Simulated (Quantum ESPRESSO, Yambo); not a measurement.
# A GW chain in Yambo: BP (honeycomb monolayer), part 2 of 2

Wanted: ground state, empty states, screening and self-energy for BP (honeycomb monolayer).

Quantum ESPRESSO 7.5 and Yambo 5.3.0; PBE and many-body steps on it, plane waves. Known limits of the many-body steps: not at the basis limit.

So far. Step 3 (Bands along the symmetry lines): The gap is 0.899 eV, as in the run before at this level. Step 4 (Empty states on the mesh, 6×6×1 mesh, 62 bands): On this mesh the gap is 0.899 eV.

**5. Conversion and set-up**

This step: Yambo 5.3.0; conversion and set-up on PBE, plane waves, norm-conserving pseudopotentials.

The states are converted to the many-body program's format and the q mesh is built.

The run is started by

```sh
$ (cd o/x.save; p2y > p2y.log; mv SAVE ../..); yambo > setup.log
```

Log:

```text
 Yambo, version 5.3.0

 [02] CORE Variables Setup
 =========================

  [02.01] Unit cells
  ==================

  Cell kind             :  HCP
  Atoms in the cell     :  B  P
  number of B  atoms    :  1
  number of P  atoms    :  1

  List of atomic masses
  Mass of B     :  10.81000
  Mass of P     :  30.97400

  List of atomic coordinates    : [cc]
  B1       : -0.51621E-10   3.5055       13.228      order 1
  P1       :   3.03585   1.75275  13.22808  order 2

  Alat factors          :   6.07170   5.25824  26.45617 [a.u.]
  Direct lattice volume :  844.6515 [a.u.]
  Direct lattice vectors:  A[ 1 ]  A[ 2 ]  A[ 3 ]
   A[ 1 ]:   1.0000     -0.10782E-09   0.0000      [iru]
    6.0717     -0.56692E-09   0.0000      [cc]
   A[ 2 ]: -0.500000  1.000000  0.000000  [iru]
  -3.035848  5.258243  0.000000  [cc]
   A[ 3 ]:  0.000000  0.000000  1.000000  [iru]
    0.00000   0.00000  26.45617  [cc]

  Recip. lattice volume :  0.293672 [a.u.]
  Recip. lattice vectors:  B[ 1 ]  B[ 2 ]  B[ 3 ]
   B[ 1 ]:  1.000000  0.500000  0.000000  [iku]
   1.034832  0.597461 -0.000000  [cc]
   B[ 2 ]:  0.10782E-09   1.0000       0.0000      [iku]
   0.11157E-09   1.1949      -0.0000      [cc]
   B[ 3 ]:  0.000000  0.000000  1.000000  [iku]
  -0.000000 -0.000000  0.237494  [cc]

  [02.02] Symmetries
  ==================

  Inversion symmetry    : yes
  Spatial inversion     : no
  Inversion index       :  13
  K-space Time-reversal : yes
  Magnetic symmetries   : no
  Time-reversal derived K-space symmetries:  13  24
  Group table correct   : yes
  Symmetries units      :  [cc]

   [S  1]:   1.0000      0.10968E-26   0.0000     -0.48061E-16   1.0000       0.0000       0.0000       0.0000       1.0000
   [S  2]:  -1.0000      0.18674E-09   0.0000      0.14375E-09   1.0000       0.0000       0.0000       0.0000      -1.0000
   [S  3]: -0.500000  0.866025  0.000000 -0.866025 -0.500000  0.000000  0.000000  0.000000  1.000000
[...]
[S  9]: -0.500000 -0.866025  0.000000  0.866025 -0.500000  0.000000  0.000000  0.000000 -1.000000
   [S 10]: -0.500000  0.866025  0.000000 -0.866025 -0.500000  0.000000  0.000000  0.000000 -1.000000
     [... 12 further rows ...]
   [S*23]: -0.500000 -0.866025 -0.000000 -0.866025  0.500000 -0.000000 -0.000000 -0.000000 -1.000000
   [S*24]: -0.500000  0.866025 -0.000000  0.866025  0.500000 -0.000000 -0.000000 -0.000000 -1.000000

  [02.03] Reciprocal space
  ========================

  nG shells         :  3110
  nG charge         :   63979
  nG WFs            :  10039
  nC WFs            :   8046
  G-vecs. in first 80 shells:  [ Number ]
     1    3    5    7    9   11   17   29   41
    53   55   67   69   81   93   95  107  113
   125  137  139  151  163  175  177  189  195
[...]
787   799   801   825   837   849   861   873
  ...
  Shell energy in first 80 shells:  [ mHa ]
[...]
IBZ K-points                                      :   7
  BZ  K-points                                      :   36

  K/Q-points units:
  rlu = crystal or reduced units; cc = cartesian coordinates; iku = interal k-units

  K [1]          [rlu]:  0.000000  0.000000  0.000000
         WF components:   7899
  K [2]          [rlu]: -0.19445E-26  0.16667       0.0000
         WF components:   7968
  K [3]          [rlu]:  0.25734E-26  0.33333       0.0000
         WF components:   7982
  K [4]          [rlu]: -0.13557E-26 -0.50000       0.0000
         WF components:   8014
  K [5]          [rlu]:  0.166667  0.166667  0.000000
         WF components:   8008
  K [6]          [rlu]:  0.166667  0.333333  0.000000
         WF components:   8011
  K [7]          [rlu]:  0.333333  0.333333  0.000000
         WF components:   8046

  [02.05] Energies & Occupations
  ==============================

  [X] === General ===
  [X] Electronic Temperature                        :  0.000000  0.000000 [eV K]
  [X] Bosonic    Temperature                        :  0.000000  0.000000 [eV K]
  [X] Finite Temperature mode                       : no
  [X] El. density                                   :  0.63916E+23 [cm-3]
  [X] Fermi Level                                   : -2.490706 [eV]

  [X] === Gaps and Widths ===
  [X] Conduction Band Min                           :  0.898601 [eV]
  [X] Valence Band Max                              :  0.000000 [eV]
  [X] Filled Bands                                  :   4
  [X] Empty Bands                                   :    5   62
  [X] Direct Gap                                    :  0.898601 [eV]
  [X] Direct Gap localized at k                     :   7
  [X] Indirect Gap                                  :  0.898601 [eV]
  [X] Indirect Gap between kpts                     :   7   7
  [X] Last valence band width                       :  2.796994 [eV]
  [X] 1st conduction band width                     :  3.651575 [eV]

  E @ K [1]:  [eV]
  -13.68544  -4.13785  -1.66563  -1.66563   3.75802   4.65613   4.65613   5.07505
  occ @ K [1]
[...]
E @ K [2]:  [eV]
[...]
occ @ K [2]
[...]
E @ K [3]:  [eV]
[...]
occ @ K [3]
[...]
E @ K [4]:  [eV]
[...]
occ @ K [4]
[...]
E @ K [5]:  [eV]
[...]
occ @ K [5]
[...]
E @ K [6]:  [eV]
[...]
occ @ K [6]
[...]
E @ K [7]:  [eV]
  -10.26451  -7.90812  -6.26471   0.00000   0.89860   6.39672   7.27228   8.46021
  occ @ K [7]
   2.000000  2.000000  2.000000  2.000000  0.000000  0.000000  0.000000  0.000000

 [03] Transferred momenta grid and indexing
 ==========================================

 IBZ Q-points                                      :   7
 BZ  Q-points                                      :   36

 K/Q-points units:
 rlu = crystal or reduced units; cc = cartesian coordinates; iku = interal k-units

 Q [1]          [rlu]:  0.000000  0.000000  0.000000
 Q [2]          [rlu]: -0.92494E-17  0.16667       0.0000
 Q [3]          [rlu]: -0.18499E-16  0.33333       0.0000
 Q [4]          [rlu]:  0.27748E-16 -0.50000       0.0000
 Q [5]          [rlu]:  0.166667  0.166667  0.000000
 Q [6]          [rlu]:  0.166667  0.333333  0.000000
 Q [7]          [rlu]:  0.333333  0.333333  0.000000

  [03.01] X indexes
  =================

   [03.01.01] Sigma indexes
   ========================

 [06] Game Over & Game summary
```

**6. Screening and self-energy, 6×6×1 mesh, 62 bands, screening to 108.8 eV**

Now the one-shot GW correction: screening in the RPA, then the self-energy of the levels asked for.

This step: G0W0 on PBE, plane waves, norm-conserving pseudopotentials.

gw1.in reads:

```
HF_and_locXC
gw0
dyson
ppa
em1d
rim_cut
rim_w
RandQpts= 3000000
RandGvec= 100 RL
CUTGeo= "slab z"
RandGvecW= 9 RL
EXXRLvcs= 68 Ry
VXCRLvcs= 272 Ry
Chimod= "HARTREE"
% BndsRnXp
 1 | 62 |
%
NGsBlkXp= 8 Ry
% LongDrXp
 1 | 1 | 0 |
%
% GbndRnge
 1 | 62 |
%
DysSolver= "n"
ExtendOut
PPAPntXp= 27.21138 eV
% QPkrange
 7 | 7 | 3 | 6 |
 1 | 1 | 3 | 6 |
%
```

The run is started by

```sh
$ OMP_NUM_THREADS=2 mpirun -n 4 yambo -F gw1.in -J gw1 -C gw1 > gw1.log
```

Log:

```text
 Yambo, version 5.3.0

 [02] CORE Variables Setup
 =========================

  [... cell, symmetries and grids as in the set-up ...]

  [02.05] Energies & Occupations
  ==============================

  [X] === General ===
  [X] Electronic Temperature                        :  0.000000  0.000000 [eV K]
  [X] Bosonic    Temperature                        :  0.000000  0.000000 [eV K]
  [X] Finite Temperature mode                       : no
  [X] El. density                                   :  0.63916E+23 [cm-3]
  [X] Fermi Level                                   : -2.490706 [eV]

  [X] === Gaps and Widths ===
  [X] Conduction Band Min                           :  0.898601 [eV]
  [X] Valence Band Max                              :  0.000000 [eV]
  [X] Filled Bands                                  :   4
  [X] Empty Bands                                   :    5   62
  [X] Direct Gap                                    :  0.898601 [eV]
  [X] Direct Gap localized at k                     :   7
  [X] Indirect Gap                                  :  0.898601 [eV]
  [X] Indirect Gap between kpts                     :   7   7
  [X] Last valence band width                       :  2.796994 [eV]
  [X] 1st conduction band width                     :  3.651575 [eV]

 [03] Transferred momenta grid and indexing
 ==========================================

 IBZ Q-points                                      :   7
 BZ  Q-points                                      :   36

 K/Q-points units:
 rlu = crystal or reduced units; cc = cartesian coordinates; iku = interal k-units

 Q [1]          [rlu]:  0.000000  0.000000  0.000000
 Q [2]          [rlu]: -0.92494E-17  0.16667       0.0000
 Q [3]          [rlu]: -0.18499E-16  0.33333       0.0000
 Q [4]          [rlu]:  0.27748E-16 -0.50000       0.0000
 Q [5]          [rlu]:  0.166667  0.166667  0.000000
 Q [6]          [rlu]:  0.166667  0.333333  0.000000
 Q [7]          [rlu]:  0.333333  0.333333  0.000000

 [04] Coloumb potential Random Integration (RIM)
 ===============================================

 Performing RIM of v_slab

  [04.01] RIM initialization
  ==========================

  * Diagonal components only detected *

  8 x (sBL volume)        :  0.065260 [a.u.]
  sBZ random points       :  3000000
  Points outside the sBZ  :  24000829
  RL volume               :  0.293672 [a.u.]
  Integrated volume       :  0.293662 [a.u.]

  [04.02] RIM integrals
  =====================

  Gamma point sphere radius             :  0.046762 [a.u.]
  Points outside the sphere             :  2398884
  [Int_sBZ(q=0) 1/q^2]*(Vol_sBZ)^(-1/3) =:  7.556484
                                 should be <:  7.795600

  Summary of Coulomb integrals for non-metallic bands |Q|[au] RIM/Bare

  Q [1] 0.100000E-4 0.969327 * Q [2] 0.199154 1.031114
  Q [5] 0.344944 1.033337 * Q [3] 0.398307 1.028760
  Q [6] 0.526911 1.019000 * Q [4] 0.597461 1.015244
  Q [7] 0.689888 1.011526
  Non-periodic chartesian directions : none
  Optical renormalization            :  26.45617 [au]
  Polarizability dimension           : length

 [05] Coloumb potential CutOffslab
 =================================

 Cut directionsZ
 Slab Cutoff:Z
 Symmetry test passed : yes

 [06] Dipoles
 ============

  [06.01] Setup: observables and procedures
  =========================================

 [07] Dynamic Dielectric Matrix (PPA)
 ====================================

 [WR./gw1//ndb.pp]---------------------------------------------------------------
  Brillouin Zone Q/K grids (IBZ/BZ)                :    7   36    7   36
  RL vectors                                       :  10053 [WF]
  Coulomb cutoff potential                         : slab z
  Electronic Temperature                           :  0.000000 [K]
  Bosonic    Temperature                           :  0.000000 [K]
  PPA    diel. fun.  energies                      : Perdew, Burke & Ernzerhof(X)+Perdew, Burke & Ernzerhof(C)
  wavefunctions                                    : Perdew, Burke & Ernzerhof(X)+Perdew, Burke & Ernzerhof(C)
  Global Gauge                                     : length
  X matrix size                                    :   331
  X band range                                     :    1   62
  X e/h energy range                               : -1.000000 -1.000000 [eV]
  X Time ordering                                  : R
  X Hxc Kernel                                     : HARTREE
  X Drude frequency                                :  0.000000  0.000000
  X poles                                          :  100.0000 [o/o]
  RL vectors in the sum                            :  10053
  [r,Vnl] included                                 : yes
  Field direction                                  :  0.707107E-5  0.707107E-5   0.00000
  BZ energy Double Grid                            : no
  BZ energy DbGd points                            : 0
  BZ Q point size factor                           : -1.000000
  X Optical Averaged directions                    : none

 [08] Local Exchange-Correlation + Non-Local Fock
 ================================================

 [VXC] Plane waves :   63979
 [EXS] Plane waves :   7923

 QP @ state[ 1 ] K range:  1  1
 QP @ state[ 1 ] b range:   3   6
 QP @ state[ 2 ] K range:   7   7
 QP @ state[ 2 ] b range:   3   6

 [xc] Functional : Perdew, Burke & Ernzerhof(X)+Perdew, Burke & Ernzerhof(C)
 [xc] LIBXC used to calculate xc functional
  PP Number of Atomic Species                      :  2
  NLCC RL compoments                               :   63979
  PP Number of Atomic Species                      :  2
  NLCC RL compoments                               :   63979

 [xc] E_xc :  -2.751183 [Ha]
      E_xc :  -5.502367 [Ry]

  Local XC kind (lXC) : Perdew, Burke & Ernzerhof(X)+Perdew, Burke & Ernzerhof(C)
  Non-Local XC kind (nlXC) : Hartree-Fock

  Corrections @ K [1] :  [eV]
 <3|nlXC|3> = -16.22651 -0.19655E-17 <3|lXC|3> = -13.53999  0.37763E-15
 <4|nlXC|4> = -16.22652  0.26865E-17 <4|lXC|4> = -13.53999  0.23602E-16
 <5|nlXC|5> = -1.492931  0.16430E-17 <5|lXC|5> = -4.001673 -0.59005E-17
 <6|nlXC|6> = -6.548992  0.22112E-17 <6|lXC|6> = -11.86835 -0.18882E-15

  Corrections @ K [7] :  [eV]
 <3|nlXC|3> = -16.41030 -0.11196E-16 <3|lXC|3> = -12.01297 -0.47204E-16
 <4|nlXC|4> = -11.96538  0.96135E-17 <4|lXC|4> = -10.94820 -0.94408E-16
 <5|nlXC|5> = -7.181219  0.16970E-18 <5|lXC|5> = -10.56984 -0.11427E-30
 <6|nlXC|6> = -3.315341 -0.20210E-17 <6|lXC|6> = -7.644815 -0.47204E-16

  [08.01] Hartree-Fock occupations report
  =======================================

  [Hartree-Fock] === General ===
  [Hartree-Fock] Electronic Temperature             :  0.000000  0.000000 [eV K]
  [Hartree-Fock] Bosonic    Temperature             :  0.000000  0.000000 [eV K]
  [Hartree-Fock] Finite Temperature mode            : no
  [Hartree-Fock] El. density                        :  0.63916E+23 [cm-3]
  [Hartree-Fock] Fermi Level                        : -2.490706 [eV]

  [Hartree-Fock] === Gaps and Widths ===
  [Hartree-Fock] Conduction Band Min                :  1.475756 [eV]
  [Hartree-Fock] Valence Band Max                   : -1.017180 [eV]
  [Hartree-Fock] Filled Bands                       :   4
  [Hartree-Fock] Empty Bands                        :    5   62
  [Hartree-Fock] Direct Gap                         :  2.526519 [eV]
  [Hartree-Fock] Direct Gap localized at k          :   4
  [Hartree-Fock] Indirect Gap                       :  2.492936 [eV]
  [Hartree-Fock] Indirect Gap between kpts          :   7   4
  [Hartree-Fock] Last valence band width            :  3.334984 [eV]
  [Hartree-Fock] 1st conduction band width          :  4.791012 [eV]

 [09] Dyson equation: Newton solver
 ==================================

  [09.01] RIM-W interpolation
  ===========================

  [WARNING] RIM-W works only for 2D semiconductors with slab cutoff
  Found compatible q grid: 2D
  q_min[ 1 ]:  0.16667      0.89129E-11   0.0000     [rlu]
   0.166667  0.083333  0.000000 [iku]
  q_min[ 2 ]:  0.92494E-17  0.16667       0.0000     [rlu]
   0.17969E-10  0.16667       0.0000     [iku]
  G-vectors :   9
  G-vectors loaded:   63
  Number of interpolated frequencies:  2

  Evaluating coefficients q = 0
  Evaluating coefficients q = 0

  [09.02] RIM-W integrals
  =======================

  8 x (sBL volume)        :  0.065260 [a.u.]
  sBZ random points       :  3000000
  Points outside the sBZ  :  24000829
  RL volume               :  0.293672 [a.u.]
  Integrated volume       :  0.293662 [a.u.]

  [09.03] RIM integrals
  =====================

  Comparison between head Wc = W - v averages: < Wc > [au] RIM-W/RIM

   < -Wc [Q = 1] > 0.475604E-1 0.101104E-3 * < -Wc [Q = 2] > 0.004701 0.004476
   < -Wc [Q = 3] > 0.749662E-3 0.729363E-3 * < -Wc [Q = 4] > 0.237831E-3 0.234607E-3
   < -Wc [Q = 5] > 0.001117 0.001078 * < -Wc [Q = 6] > 0.340864E-3 0.335256E-3
   < -Wc [Q = 7] > 0.156896E-3 0.155342E-3

  Comparison between head Wc = W - v averages: < Wc > [au] RIM-W/RIM

   < -Wc [G = 1,G`=0] > 0.475604E-1 0.101104E-3 * < -Wc [G = 2,G`=0] >-0.002528 0.000000
   < -Wc [G = 3,G`=0] >-0.002528 0.000000 * < -Wc [G = 4,G`=0] > 0.216883E-3  0.00000
   < -Wc [G = 5,G`=0] > 0.216883E-3  0.00000 * < -Wc [G = 6,G`=0] >-0.752050E-4  0.00000
   < -Wc [G = 7,G`=0] >-0.752050E-4  0.00000 * < -Wc [G = 8,G`=0] >-0.472319E-5  0.00000
   < -Wc [G = 9,G`=0] >-0.472319E-5  0.00000

 [10] G0W0 (W PPA)
 =================

 [  GW  ] Bands range     :    1   62
 [GW/PPA] G damping       :  0.100000 [eV]

 QP @ state[ 1 ] K range:  1  1
 QP @ state[ 1 ] b range:   3   6
 QP @ state[ 2 ] K range:   7   7
 QP @ state[ 2 ] b range:   3   6

  Sc/G bands                                       :    1   62
  Sc/G damping                                     :  0.100000 ev
  Sc bands terminator                              : no
  Sx RL components                                 :   7923

  QP @ state[ 1 ] K range                          :  1  1
  QP @ state[ 1 ] b range                          :   3   6
  QP @ state[ 2 ] K range                          :   7   7
  QP @ state[ 2 ] b range                          :   3   6
  GF energies kind                                 : Perdew, Burke & Ernzerhof(X)+Perdew, Burke & Ernzerhof(C)
  GF WF`s kind                                     : Perdew, Burke & Ernzerhof(X)+Perdew, Burke & Ernzerhof(C)
  Xs energies kind                                 : Perdew, Burke & Ernzerhof(X)+Perdew, Burke & Ernzerhof(C)
  Xs WF`s kind                                     : Perdew, Burke & Ernzerhof(X)+Perdew, Burke & Ernzerhof(C)

 [14] Game Over & Game summary
```

This step gave:

```yaml
g0w0_gap_on_the_points_computed: 1.844 eV
starting_gap_on_the_mesh: 0.8986 eV
k_of_the_valence_top: 0.3333, 0.3333, 0
k_of_the_conduction_bottom: 0.3333, 0.3333, 0
least_direct_g0w0_gap_on_the_computed_points: 1.844 eV
z_at_the_valence_top: 0.6737
z_at_the_conduction_bottom: 0.6695
```

The gap on the mesh goes from 0.90 eV to 1.84 eV, a correction of +0.95 eV.

Limits: finite bands, cutoff and mesh. v1 is the top filled band, c1 the lowest empty one. Levels before and after the correction, in eV, zero at the valence-band top of each column:

|  | conduction bottom | valence top |
| --- | --- | --- |
| Kohn-Sham | 0.90 | 0.00 |
| G0W0 | 1.84 | 0.00 |

|  | level | energy (eV) |
| --- | --- | --- |
| Kohn-Sham | (0.333 0.333 0) v2 | -6.265 |
| Kohn-Sham | (0.333 0.333 0) v1 | 0.000 |
| Kohn-Sham | (0.333 0.333 0) c1 | 0.899 |
| Kohn-Sham | (0.333 0.333 0) c2 | 6.397 |
| G0W0 | (0.333 0.333 0) v2 | -6.394 |
| G0W0 | (0.333 0.333 0) v1 | 0.000 |
| G0W0 | (0.333 0.333 0) c1 | 1.844 |
| G0W0 | (0.333 0.333 0) c2 | 7.197 |

**7. Where the time went**

Times are wall times on the hardware named with each run, good to a factor of about two.

| step | time | memory (GiB) |
| --- | --- | --- |
| ground state | 5.3 s | 0.63 |
| bands along the symmetry lines | 3.4 s | 0.55 |
| empty states on the mesh | 4.2 s | 0.56 |

**8. Summary of results**

```json
{
 "PBE gap": "0.90 eV, direct",
 "G0W0 gap on the mesh": "1.84 eV",
 "GW settings": "6×6×1 mesh, 62 bands, screening to 108.8 eV, Godby-Needs plasmon pole",
 "known limits": "not at the basis limit"
}
```

G0W0 moves the gap on the mesh from 0.90 eV to 1.84 eV (+0.95 eV), with Z of 0.67 and 0.67 at the edges. Only 2 of the mesh's irreducible points were corrected, so a valley elsewhere could overtake. The dearest step here is «screening and self-energy». Bands and cutoff are finite, so the gap is not at the basis limit. The miss can reach some tenths of an eV and take either sign; the mesh is an error of its own. In the G0W0 run levels were corrected at 2 k points alone, so a gap called «on the mesh» is the least over those, and an edge elsewhere would be missed.

[Paths, hosts, dates, memory and timing lines, banners, echoed tables and standing remarks are left out of the program output.]

[Logs are printed without paths, hosts, clocks, repeated set-up lines and the standing remarks that a program may print on its own settings, such as how far it seeks lower states.]

[Runs of the session that timed out or met a known fault of the program may be left out.]

[Hosts, paths, dates, database ids (printed as entryN), source tags and the programs' standing remarks are cut or masked in the printed files.]
